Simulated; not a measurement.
# The gap of Zr2CO2/Zr2CO2 (MXene multilayer): a ladder of methods and an error budget

Wanted: the gap of Zr2CO2/Zr2CO2 (MXene multilayer) by functionals, hybrids and G0W0, carried to the basis limit, with what remains uncertain.

Calculated with an electronic-structure code; density functionals, hybrids, G0W0, plane waves, PAW.

This is a report of a sequence of runs, with most program output left out.

### 1. Starting point

The cell holds 10 atoms: 2 C, 4 Zr and 4 O. Its edges and angles: a = 3.310 Å, b = 3.310 Å, c = 50.600 Å, α = 90.0°, β = 90.0°, γ = 120.0°. Regions: layer 1 (Zr2CO2), 5 atoms (1 C, 2 Zr and 2 O); layer 2 (Zr2CO2), 5 atoms (1 C, 2 Zr and 2 O). Vacuum lies along c.

Structure file:

```cif
data_structure
_symmetry_space_group_name_H-M 'P 1'
_symmetry_Int_Tables_number 1
_cell_length_a 3.3100
_cell_length_b 3.3100
_cell_length_c 50.6000
_cell_angle_alpha 90.000
_cell_angle_beta 90.000
_cell_angle_gamma 120.000
_cell_volume 480.11
loop_
_atom_site_label
_atom_site_type_symbol
_atom_site_fract_x
_atom_site_fract_y
_atom_site_fract_z
_atom_site_occupancy
C1 C 0.00000 0.00000 0.42885 1
Zr2 Zr 0.33333 0.66667 0.45455 1
Zr3 Zr 0.66667 0.33333 0.40316 1
O4 O 0.66667 0.33333 0.47332 1
O5 O 0.33333 0.66667 0.38439 1
C6 C 0.00000 0.00000 0.57115 1
Zr7 Zr 0.33333 0.66667 0.59684 1
Zr8 Zr 0.66667 0.33333 0.54545 1
O9 O 0.66667 0.33333 0.61561 1
O10 O 0.33333 0.66667 0.52668 1
```

The start is a generated structure, not a measured one. At the settings of the band run the largest force is still 0.12 eV/Å. The Coulomb interaction is cut off across the vacuum.

### 2. Relaxing the structure

A relaxation at this level of theory: leftover forces would pass straight into the levels.

This step: DFT, PBE-D3(BJ), plane waves, PAW; PAW set soft_1.

File input.yaml:

```yaml
crystal:
  lattice:
    - [3.31, 0.0, 0.0]
    - [-1.655, 2.8665440865, 0.0]
    - [0.0, 0.0, 50.6]
  atoms:
    - { symbol: C, position: [0.0, 0.0, 0.4288537549] }
    - { symbol: Zr, position: [0.3333333333, 0.6666666667, 0.4545454545] }
    - { symbol: Zr, position: [0.6666666667, 0.3333333333, 0.4031620553] }
    - { symbol: O, position: [0.6666666667, 0.3333333333, 0.4733201581] }
    - { symbol: O, position: [0.3333333333, 0.6666666667, 0.3843873518] }
    - { symbol: C, position: [0.0, 0.0, 0.5711462451] }
    - { symbol: Zr, position: [0.3333333333, 0.6666666667, 0.5968379447] }
    - { symbol: Zr, position: [0.6666666667, 0.3333333333, 0.5454545455] }
    - { symbol: O, position: [0.6666666667, 0.3333333333, 0.6156126482] }
    - { symbol: O, position: [0.3333333333, 0.6666666667, 0.5266798419] }
  periodic: [true, true, false]
kpoints:
  mp_grid: { grid: [9, 9, 1] }
hamiltonian:
  xc: pbe
  dispersion: d3bj
  pseudopotentials: { kind: paw, paw: { folder: soft_1 } }
scf:
  occupations: { method: fermi_dirac, width: 0.02 }
relax:
  f_tol: 0.01
  max_steps: 100
  cell: {}
output:
  write_density: true
  write_potential: true
  elf: true
  volumetric_format: npy
```

Started as:

```bash
$ dft run input.yaml --threads 4 --pin off --max-ram 17510MiB --backend cpu --events-out ev --progress --plain --runs-dir out
```

Elapsed: 91 s, on 4 threads of Arm Neoverse V1, shared host; peak memory 1.1 GiB; 5.7 min of CPU time.

Step by step:

```tsv
step	energy less that of the first step (eV)	largest force component (eV/Å)	volume (Å³)
1	0.0000	2.5819	480.11
2	-0.1463	1.9564	475.98
3	-0.4722	0.1993	474.99
4	-0.5050	0.2310	477.79
5	-0.5482	0.1851	478.07
6	-0.5443	0.2738	485.21
7	-0.5623	0.1459	487.69
8	-0.5784	0.0125	486.80
9	-0.5784	0.0025	487.25
10*	-0.5818	0.0025	487.25
11	-0.5817	0.0005	487.46
12*	-0.5818	0.0005	487.46
```

Relaxation steps marked * repeat the geometry before them on a plane-wave basis chosen anew for their cell, so energy and pressure can jump there. Relaxation step 6 was tried and not accepted.

The run keeps the 12 symmetry operations that it works with, so distortions that break them were not tested.

```tsv
cell as run	before	after	change
a (Å)	3.310	3.335	+0.8 %
b (Å)	3.310	3.335	+0.8 %
```

The atoms that moved most (Å, along periodic axes as changes of fractional coordinates times the final cell, across vacuum about the mean position):

```tsv
atom	dx	dy	dz	length
Zr2	0.000	0.000	0.632	0.632
Zr8	0.000	0.000	-0.632	0.632
C1	0.000	0.000	0.543	0.543
C6	0.000	0.000	-0.543	0.543
O10	0.000	0.000	-0.528	0.528
O4	0.000	0.000	0.528	0.528
O5	0.000	0.000	0.503	0.503
O9	0.000	0.000	-0.503	0.503
```

### 3. PBE bands

The cheap functional maps the bands first; the places of the edges decide which points the dearer methods must see.

This step: DFT, PBE, plane waves, PAW; PAW set soft_1.

The cell differs from the one that the last finished run ended in (c 50.600 → 44.600 Å).

File input.yaml:

```yaml
crystal:
  lattice:
    - [3.335242281, 0.0, 0.0]
    - [-1.6676211405, 2.8884045431, 0.0]
    - [0.0, 0.0, 44.6]
  atoms:
    - { symbol: C, position: [0.0, 0.0, 0.4314484477] }
    - { symbol: Zr, position: [0.3333333333, 0.6666666667, 0.4625940756] }
    - { symbol: Zr, position: [0.6666666667, 0.3333333333, 0.4003427258] }
    - { symbol: O, position: [0.6666666667, 0.3333333333, 0.4815601139] }
    - { symbol: O, position: [0.3333333333, 0.6666666667, 0.3801223621] }
    - { symbol: C, position: [0.0, 0.0, 0.5685515523] }
    - { symbol: Zr, position: [0.3333333333, 0.6666666667, 0.5996572742] }
    - { symbol: Zr, position: [0.6666666667, 0.3333333333, 0.5374059244] }
    - { symbol: O, position: [0.6666666667, 0.3333333333, 0.6198776379] }
    - { symbol: O, position: [0.3333333333, 0.6666666667, 0.5184398861] }
  periodic: [true, true, false]
kpoints:
  mp_grid: { grid: [6, 6, 1] }
  band_path:
    path:
      - [0, 0, 0]
      - [0.5, 0, 0]
      - [0.3333333333333, 0.3333333333333, 0]
      - [0, 0, 0]
    npoints: 10
hamiltonian:
  xc: pbe
  pseudopotentials: { kind: paw, paw: { folder: soft_1 } }
scf:
  occupations: { method: fermi_dirac, width: 0.02 }
  n_extra_bands: 7
output:
  eigenvalues: true
  forces: true
  stress: true
  write_density: true
  write_potential: true
  elf: true
  volumetric_format: npy
```

Wall time 9.5 s (4 threads); peak memory 0.94 GiB; 37 s of CPU time.

Numbers from this step:

- filled bands: 40
- gap: 0.7942 eV
- valence top at: Γ
- conduction bottom at: M
- least direct gap: 1.701 eV
- cell height: 44.60 Å
- thickness between outer atoms: 10.69 Å
- ionisation potential (top face): 5.288 eV
- electron affinity (top face): 4.494 eV

The gap is indirect, with the least direct gap 0.91 eV higher.

The electronic bands at the labelled points (eV, zero at the top of the highest nominally filled band):

```tsv
point	band 37	band 38	band 39	band 40	band 41	band 42	band 43	band 44
Γ	-0.03	-0.03	0.00	0.00	1.70	1.70	1.87	1.87
halfway	-1.16	-1.08	-0.95	-0.84	1.21	1.52	2.92	3.11
M	-1.39	-1.20	-1.09	-1.09	0.79	1.37	3.22	3.52
halfway	-1.95	-1.76	-1.59	-1.49	1.58	1.88	3.08	3.23
K	-2.23	-2.20	-2.13	-2.13	1.94	2.08	2.96	2.96
halfway	-1.58	-1.57	-1.18	-0.90	1.61	1.74	2.66	2.83
Γ	-0.03	-0.03	0.00	0.00	1.70	1.70	1.87	1.87
```

Electrostatic potential energy in the ca plane at fractional y = 0.333, with atoms of Zr and O within 0.2 Å of it. With pseudopotentials it is smooth inside the atoms' cores, unlike the true potential.

Ten even steps from '0' (-61 eV) to '9' (0 eV), each cell a mean:
```
99999999999999999975446899988888998753478999
99999999999999999851003789998634898410047999
99999999999999999730001689998312697300026899
99999999999999999840002689998423797300037899
99999999999999999863125899988767998631258999
99999999999999999987668899887889999876789998
99999999999999999998889998876789999988899988
99999999999999999999999998866689999999999988
99999999999999999998888999877789999888889998
```
Columns run along c (16.0 Å, from fractional 0.24 to 0.60 of the cell; values clipped at the 3rd and 97th percentile), rows up along a (3.3 Å). Atoms in or near the plane, at fractional coordinates: Zr at (0.40, 0.67), O at (0.48, 0.67), Zr at (0.54, 0.67).

Valence density in the ca plane at fractional y = 0.333, with atoms of Zr and O within 0.2 Å of it. It is the smooth field of the valence electrons, not physical close to the nuclei.

Ten steps, logarithmic in the rise over the least value, from '0' (0.0 e/Å³) to '9' (7.1 e/Å³), each cell a mean:
```
23566433322345432245654332223454310000000000
25788642222478753368886322224787520000000000
26888742222589963378887421235899621000000000
26888742222589863368886322235898520000000000
24677532222456642257775322224566410000000000
23444333333344322234443333333443210000000000
33332334444432212333323344444321100000000000
33322334444442112343223444444321000000000000
33333333333433222333333333334332100000000000
```
Columns run along c (16.0 Å, from fractional 0.37 to 0.73 of the cell), rows up along a (3.3 Å). Atoms in or near the plane, at fractional coordinates: Zr at (0.40, 0.67), O at (0.48, 0.67), Zr at (0.54, 0.67), O at (0.62, 0.67).

### 4. PBE+SOC

Spin-orbit coupling can split or shift the edges; a non-collinear run measures by how much.

This step: DFT, PBE with spin-orbit coupling, plane waves, PAW; PAW set soft_1.

input.yaml, as its differences from that of step 3:

```diff
@@ -20,14 +20,13 @@
   band_path:
-    path:
-      - [0, 0, 0]
-      - [0.5, 0, 0]
-      - [0.3333333333333, 0.3333333333333, 0]
-      - [0, 0, 0]
-    npoints: 10
+    path: [[0.0, 0.0, 0.0], [0.5, 0.0, 0.0], [0.3333333333, 0.3333333333, 0.0]]
+    npoints: 1
 hamiltonian:
   xc: pbe
-  pseudopotentials: { kind: paw, paw: { folder: soft_1 } }
+  pseudopotentials: { kind: paw_fr, paw: { folder: soft_1 } }
 scf:
   occupations: { method: fermi_dirac, width: 0.02 }
-  n_extra_bands: 7
+  n_extra_bands: 14
+magnetization:
+  noncollinear: true
+  spin_orbit: true
 output:
@@ -36,5 +35 @@
   stress: true
-  write_density: true
-  write_potential: true
-  elf: true
-  volumetric_format: npy
```

Run time: 44 s. Hardware: 4 threads; peak memory 2.7 GiB; 2.9 min of CPU time.

This step gave:

```yaml
gap: 0.7784 eV
valence_top_at: Γ
conduction_bottom_at: M
least_direct_gap: 1.685 eV
ionisation_potential_top_face: 5.271 eV
electron_affinity_top_face: 4.493 eV
```

The gap stands −0.02 eV against PBE.

### 5. HSE06

The screened hybrid is the usual rung above semilocal functionals: a quarter of exact exchange, cut off beyond a few ångström.

This step: DFT, HSE06, plane waves, PAW; PAW set soft_1.

input.yaml, as its differences from that of step 4:

```diff
@@ -23,13 +23,8 @@
 hamiltonian:
-  xc: pbe
-  pseudopotentials: { kind: paw_fr, paw: { folder: soft_1 } }
+  xc: hse06
+  pseudopotentials: { kind: paw, paw: { folder: soft_1 } }
 scf:
-  occupations: { method: fermi_dirac, width: 0.02 }
-  n_extra_bands: 14
-magnetization:
-  noncollinear: true
-  spin_orbit: true
+  occupations: { method: fixed }
+  n_extra_bands: 7
 output:
   eigenvalues: true
-  forces: true
-  stress: true
```

Elapsed: 2.7 min, on 4 threads; peak memory 7.4 GiB; 10 min of CPU time.

Numbers from this step:

```
gap                             : 1.523 eV
valence top at                  : Γ
conduction bottom at            : M
least direct gap                : 2.597 eV
ionisation potential (top face) : 5.816 eV
electron affinity (top face)    : 4.293 eV
```

The gap stands +0.73 eV against PBE.

### 6. G0W0, 6×6×1 mesh, 144 empty bands, screening to 28 eV, PAW set soft_1 files

Now the one-shot GW correction: screening in the RPA, then the self-energy of the levels asked for. This step takes PAW set soft_1 files.

This step: G0W0 on PBE, plane waves, PAW; PAW set soft_1.

input.yaml, as its differences from that of step 5:

```diff
@@ -19,7 +19,4 @@
   mp_grid: { grid: [6, 6, 1] }
-  band_path:
-    path: [[0.0, 0.0, 0.0], [0.5, 0.0, 0.0], [0.3333333333, 0.3333333333, 0.0]]
-    npoints: 1
 hamiltonian:
-  xc: hse06
+  xc: pbe
   pseudopotentials: { kind: paw, paw: { folder: soft_1 } }
@@ -27,4 +24,7 @@
   occupations: { method: fixed }
-  n_extra_bands: 7
-output:
-  eigenvalues: true
+gw:
+  n_empty_bands: 144
+  ecut_chi: 28
+  qp_bands: [v3, c3]
+  qp_kpoints: band_edges
+  screening: { model: contour_deformation }
```

Wall time 73 s (4 threads); peak memory 1.3 GiB.

This step gave:

| Property | Result |
| --- | --- |
| bands summed | 184 |
| plane waves in the screening matrix | 177 |
| G0W0 gap on the mesh | 1.329 eV |
| k of the valence top | 0, 0, 0 |
| k of the conduction bottom | 0, -0.5, 0 |
| starting gap on the mesh | 0.7943 eV |
| least direct G0W0 gap on the computed points | 2.516 eV |

The gap on the mesh goes from 0.79 eV to 1.33 eV, a correction of +0.53 eV. Between the two edge states, bare exchange in place of the xc potential would open the gap by 6.11 eV, and correlation takes back 5.58 eV.

### 7. G0W0, 6×6×1 mesh, 344 empty bands, screening to 50 eV, PAW set soft_1 files

Bands and screening cutoff are moved together, since each hides the error of the other.

input.yaml, as its differences from that of step 6:

```diff
@@ -24,5 +24,6 @@
   occupations: { method: fixed }
+  convergence: { dr2_threshold: 1.0e-10 }
 gw:
-  n_empty_bands: 144
-  ecut_chi: 28
+  n_empty_bands: 344
+  ecut_chi: 50.0
   qp_bands: [v3, c3]
```

It took 3.1 min on 4 threads; peak memory 2.6 GiB; 12 min of CPU time.

Numbers from this step:

```yaml
bands_summed: 384
plane_waves_in_the_screening_matrix: 297
q_points_in_the_mesh: 36
g0w0_gap_on_the_mesh: 1.356 eV
k_of_the_valence_top: 0, 0, 0
k_of_the_conduction_bottom: 0, -0.5, 0
starting_gap_on_the_mesh: 0.7943 eV
z_at_the_valence_top: 0.7391
z_at_the_conduction_bottom: 0.7538
least_direct_g0w0_gap_on_the_computed_points: 2.424 eV
```

Against the run with 6×6×1 mesh, 144 empty bands, screening to 28 eV, PAW set soft_1 files, the gap moves by +0.03 eV.

Limits: finite bands, cutoff and mesh; coarse mesh for a sheet; no spin-orbit coupling. v1 is the top filled band, c1 the lowest empty one. The levels before and after the correction (eV, zero at the valence-band top of each column):

```tsv
	conduction bottom	valence top
Kohn-Sham	0.79	0.00
G0W0	1.36	0.00
```

```tsv
	level	occupation	energy (eV)
Kohn-Sham	Γ v3	2	-0.029
Kohn-Sham	Γ v2-v1	2	0.000
Kohn-Sham	Γ c1-c2	0	1.701
Kohn-Sham	Γ c3	0	1.867
Kohn-Sham	(0 -0.5 0) v3	2	-1.203
Kohn-Sham	(0 -0.5 0) v2	2	-1.093
Kohn-Sham	(0 -0.5 0) v1	2	-1.085
Kohn-Sham	(0 -0.5 0) c1	0	0.794
Kohn-Sham	(0 -0.5 0) c2	0	1.368
Kohn-Sham	(0 -0.5 0) c3	0	3.216
G0W0	Γ v3	2	-0.033
G0W0	Γ v2-v1	2	0.000
G0W0	Γ c1-c2	0	2.424
G0W0	Γ c3	0	2.615
G0W0	(0 -0.5 0) v3	2	-1.354
G0W0	(0 -0.5 0) v2	2	-1.231
G0W0	(0 -0.5 0) v1	2	-1.220
G0W0	(0 -0.5 0) c1	0	1.356
G0W0	(0 -0.5 0) c2	0	2.005
G0W0	(0 -0.5 0) c3	0	3.994
```

The parts of the quasiparticle energy at the two band edges (eV; QP = start + Σx + Σc − Vxc):

```tsv
run	edge	start	Σx	Σc	Vxc	Z	QP
184 bands	valence top	-5.29	-18.52	2.25	-16.74	0.75	-4.82
184 bands	conduction bottom	-4.49	-11.96	-3.33	-16.29	0.76	-3.50
384 bands	valence top	-5.29	-18.52	2.01	-16.74	0.74	-5.06
384 bands	conduction bottom	-4.49	-11.96	-3.54	-16.29	0.75	-3.71
```

### 8. The ladder

Times are wall times on 4 threads of Arm Neoverse V1, shared host, good to a factor of about two. G0W0 rows are gaps on the mesh, lowered by the amount that the mesh misses the start's edges, a rough step that assumes the same correction there.

```tsv
level	gap (eV)	least direct gap (eV)	time
PBE	0.79	1.70	9.5 s
PBE+SOC	0.78	1.68	44 s
HSE06	1.52	2.60	2.7 min
G0W0@PBE (144 empty bands)	1.33	-	73 s
G0W0@PBE (344 empty bands)	1.36	-	3.1 min
```

### 9. Adding up the best estimate

```tsv
term	eV	running total (eV)
G0W0 on the mesh, top rung	1.356	1.356
to the limit, by a line in one over the bands through the two top rungs	+0.025	1.382
spin-orbit change, from PBE	−0.016	1.366
```

### 10. What came out

```
PBE gap                                        : 0.79 eV, indirect
HSE06                                          : 1.52 eV
G0W0, top rung on the mesh                     : 1.36 eV
best estimate, G0W0@PBE with spin-orbit change : 1.37 eV
GW settings of the top rung                    : 6×6×1 mesh, 344 empty bands, screening to 50 eV, PAW set soft_1 files
known limits                                   : one-shot GW, static lattice; one k mesh, untested; coarse mesh for a sheet
```

**Reading.** The best estimate for G0W0@PBE is 1.37 eV, indirect by PBE+SOC, against 0.78 eV at the start (both with spin-orbit coupling). The limit rests on the two highest rungs, unchecked by another pair. Among the functionals HSE06 comes nearest: +0.14 eV from the estimate without its spin-orbit term (1.38 eV). All runs took 9.4 min, 46 % of it in G0W0. Here neighbouring layers have come within bonding distance, so this is no stack of separate sheets. The mesh in the plane is coarse for a sheet; gap and any exciton binding can still move on denser ones.

[Paths, hosts, dates, memory and timing lines, banners, echoed tables and standing remarks are left out of the program output.]

[Logs are printed without paths, hosts, clocks, repeated set-up lines and the standing remarks that a program may print on its own settings, such as how far it seeks lower states.]

[Runs of the session that timed out or met a known fault of the program may be left out.]

[Cells called generated may have been cut or substituted from an entry of the Crystallography Open Database or the Materials Project.]

[Hosts, paths, dates, database ids (printed as entryN), source tags and the programs' standing remarks are cut or masked in the printed files.]
